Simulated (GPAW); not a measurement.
# SbBr3 monolayer in an electric field, part 2 of 2

How does SbBr3 monolayer screen a perpendicular field?

GPAW 26.7.0; GPAW, PAW setups; layer in a repeated cell with vacuum, relaxation of atoms and in-plane cell (the session's first sound run).

So far. Step 5 (In a field): The dipole is now -0.121 e Å, against -0.0010 in the run without a field. Step 8 (Field on): The dipole is now 0.121 e Å, against -0.0010 in the run without a field.

### Step 9. In a field

Level of this step: GPAW, PAW setups; slab in vacuum (GPAW).

The input, run.py:

```python
import json
import numpy as np
from ase import Atoms
from gpaw import GPAW, PW
from gpaw.external import ConstantElectricField

slab = Atoms(
    ['Br', 'Br', 'Br', 'Sb', 'Sb', 'Br', 'Br', 'Br'],
    positions=[
        [4.62230, 0.00000, 8.00000],
        [-2.31115, 4.00303, 8.00000],
        [1.29112, 2.23627, 8.00000],
        [0.00000, 4.15953, 9.65333],
        [3.60226, 2.07977, 9.65333],
        [2.58222, 0.00000, 11.30667],
        [-1.29111, 2.23627, 11.30667],
        [2.31115, 4.00303, 11.30667]],
    cell=[[7.20452, 0.0, 0.0], [-3.60226, 6.23929, 0.0], [0.0, 0.0, 19.3067]],
    pbc=[True, True, False])

slab.calc = GPAW(mode=PW(400), xc='PBE', kpts={'size': (6, 6, 1), 'gamma': True},
                 occupations={'name': 'fermi-dirac', 'width': 0.05}, nbands='160%',
                 convergence={'density': 1e-05}, maxiter=200,
                 poissonsolver={'dipolelayer': 'xy'},
                 external=ConstantElectricField(0.2, [0, 0, 1]),
                 symmetry={'tolerance': 1e-3}, txt='slab.txt')
result = {}
energy = slab.get_potential_energy()
fermi = slab.calc.get_fermi_level()
v = slab.calc.get_electrostatic_potential().mean((0, 1)) - fermi
n = slab.calc.get_pseudo_density().mean((0, 1))
L = slab.cell[2, 2]
z = np.arange(len(v)) * L / len(v)
low, high = slab.positions[:, 2].min(), slab.positions[:, 2].max()
below, above = np.interp([low - 5.8, high + 5.8], z, v)
slopes = [np.interp(x, z, np.gradient(v, z)) for x in (low - 5.8, high + 5.8)]
eps = np.array([[slab.calc.get_eigenvalues(k, s) for k in range(len(slab.calc.get_ibz_k_points()))]
                for s in range(slab.calc.get_number_of_spins())]) - fermi
top, bottom = eps[eps < 0].max(), eps[eps > 0].min()
dipole = slab.get_dipole_moment()[2]
print(f'energy {energy:.4f} eV, Fermi level {fermi:.4f} eV, dipole {dipole:.5f} e A')
print(f'potential 5.8 A off the faces, from the Fermi level: lower {below:.4f} eV, upper {above:.4f} eV')
print(f'slope of the potential there: lower {slopes[0]:.5f}, upper {slopes[1]:.5f} eV/A')
print(f'nearest levels on the mesh: {top:.4f} and {bottom:.4f} eV')
print('magnetic moment', round(slab.get_magnetic_moment(), 3))
result.update(energy=energy, fermi=fermi, dipole=dipole, below=below, above=above, slopes=slopes, edges=[top, bottom],
              z=z.tolist(), v=v.tolist(), n=n.tolist(), positions=slab.positions.tolist(),
              forces=slab.get_forces(apply_constraint=False).tolist(), moments=slab.get_magnetic_moments().tolist())
json.dump(result, open('result.json', 'w'))
```

Run with:

```
$ OMP_NUM_THREADS=1 OPENBLAS_NUM_THREADS=1 python run.py
```

The program printed:

```text
energy -23.3058 eV, Fermi level -2.8596 eV, dipole 0.24160 e A
potential 5.8 A off the faces, from the Fermi level: lower 5.8764 eV, upper 4.9039 eV
slope of the potential there: lower -0.00000, upper -0.00000 eV/A
nearest levels on the mesh: -1.4252 and 1.0700 eV
magnetic moment 0.0
```

The job ended after 2.3 min (1 thread of AMD EPYC 9B45 (Zen 5), shared host; peak memory 0.76 GiB).

Electrostatic potential energy of an electron (without an applied field's), less the Fermi level, planar mean against z:

| z (Å) | electrostatic potential energy of an electron (without an applied field's), less the Fermi level, planar mean (eV) |
| --- | --- |
| 0.0 | 5.39 |
| 0.5 | 5.88 |
| 1.0 | 5.88 |
| 1.5 | 5.88 |
| 2.0 | 5.88 |
| 2.5 | 5.88 |
| 3.0 | 5.88 |
| 3.5 | 5.88 |
| 4.0 | 5.88 |
| 4.5 | 5.88 |
| 5.0 | 5.87 |
| 5.5 | 5.86 |
| 6.0 | 5.80 |
| 6.5 | 5.53 |
| 7.0 | 4.24 |
| 7.5 | -1.21 |
| 8.0 | -8.83 |
| 8.5 | -3.06 |
| 9.0 | -1.49 |
| 9.5 | -6.86 |
| 10.0 | -4.88 |
| 10.5 | -1.18 |
| 11.0 | -6.50 |
| 11.5 | -7.73 |
| 12.0 | 0.915 |
| 12.5 | 4.08 |
| 13.0 | 4.74 |
| 13.5 | 4.87 |
| 14.0 | 4.90 |
| 14.5 | 4.90 |
| 15.0 | 4.90 |
| 15.5 | 4.90 |
| 16.0 | 4.90 |
| 16.5 | 4.90 |
| 17.0 | 4.90 |
| 17.5 | 4.90 |
| 18.0 | 4.90 |
| 18.5 | 4.90 |
| 19.0 | 5.00 |

The dipole is now 0.242 e Å, against -0.0010 in the run without a field.

### Step 10. Field on

Changes to run.py since step 9:

```diff
@@ -24,3 +24,3 @@
                  poissonsolver={'dipolelayer': 'xy'},
-                 external=ConstantElectricField(0.2, [0, 0, 1]),
+                 external=ConstantElectricField(0.3, [0, 0, 1]),
                  symmetry={'tolerance': 1e-3}, txt='slab.txt')
```

The program printed:

```text
energy -23.3360 eV, Fermi level -2.8479 eV, dipole 0.36248 e A
potential 5.8 A off the faces, from the Fermi level: lower 6.1087 eV, upper 4.6496 eV
slope of the potential there: lower -0.00000, upper -0.00000 eV/A
nearest levels on the mesh: -1.4385 and 1.0563 eV
magnetic moment 0.0
```

Wall time 2.5 min (1 thread); peak memory 0.76 GiB.

The dipole is now 0.362 e Å, against -0.0010 in the run without a field.

### Step 11. The series

The members are put on one axis.

This step: induced dipole against applied field (GPAW 26.7.0).

The dipole along the normal by field:

| field (V/Å) | dipole along the normal (e·Å) |
| --- | --- |
| -0.200 | -0.242 |
| -0.100 | -0.121 |
| -0.050 | -0.0604 |
| 0.000 | -0.00102 |
| 0.050 | 0.0604 |
| 0.100 | 0.121 |
| 0.200 | 0.242 |
| 0.300 | 0.362 |

### Step 12. Outcome

```
work function, both faces (Fermi level placed in the gap by the smearing)        : 5.37 eV
ionisation energy from the upper face (highest filled level on the mesh)         : 6.82 eV
electron affinity from the upper face (lowest empty Kohn-Sham level on the mesh) : 4.32 eV
dipole along the normal                                                          : -0.00102 e Å
induced dipole per field                                                         : 1.21 e Å per V/Å
out-of-plane polarisability per area, α/(ε0 A)                                   : 4.86 Å
```

What this shows: The field induces 1.21 e Å per V/Å, a polarisable thickness α/(ε0 A) of 4.86 Å beside 3.31 Å between the outermost nuclei. A perfect conductor would give the distance between its two image planes; a dielectric of thickness t gives t(1 - 1/ε). The levels nearest the Fermi level on the mesh lie 2.50 eV apart, so the slab is gapped there: the smearing puts the Fermi level inside the gap, and from either face the ionisation energy is the work function plus 1.4 eV. Both are Kohn-Sham levels on the mesh, and semilocal gaps are too small, so the affinity tends to come out too large and the ionisation energy too small. The induced dipole is linear in the field over this range. The starting lattice was a guess from atomic radii; the relaxation moved it by 12 %. With elements this heavy, spin-orbit coupling can move band edges by tenths of an eV. The small printed dipole stands for a step of 4.1 meV from the lower to the upper face, and the probes find 4.1 meV; values this small are near the numerical noise of both. The layer's cell and atoms come from the relaxation; spin-orbit coupling and temperature are left out.

[Logs are printed without paths, hosts, clocks, repeated set-up lines and the standing remarks that a program may print on its own settings, such as how far it seeks lower states.]

[Hosts, paths, dates, database ids (printed as entryN), source tags and the programs' standing remarks are cut or masked in the printed files.]
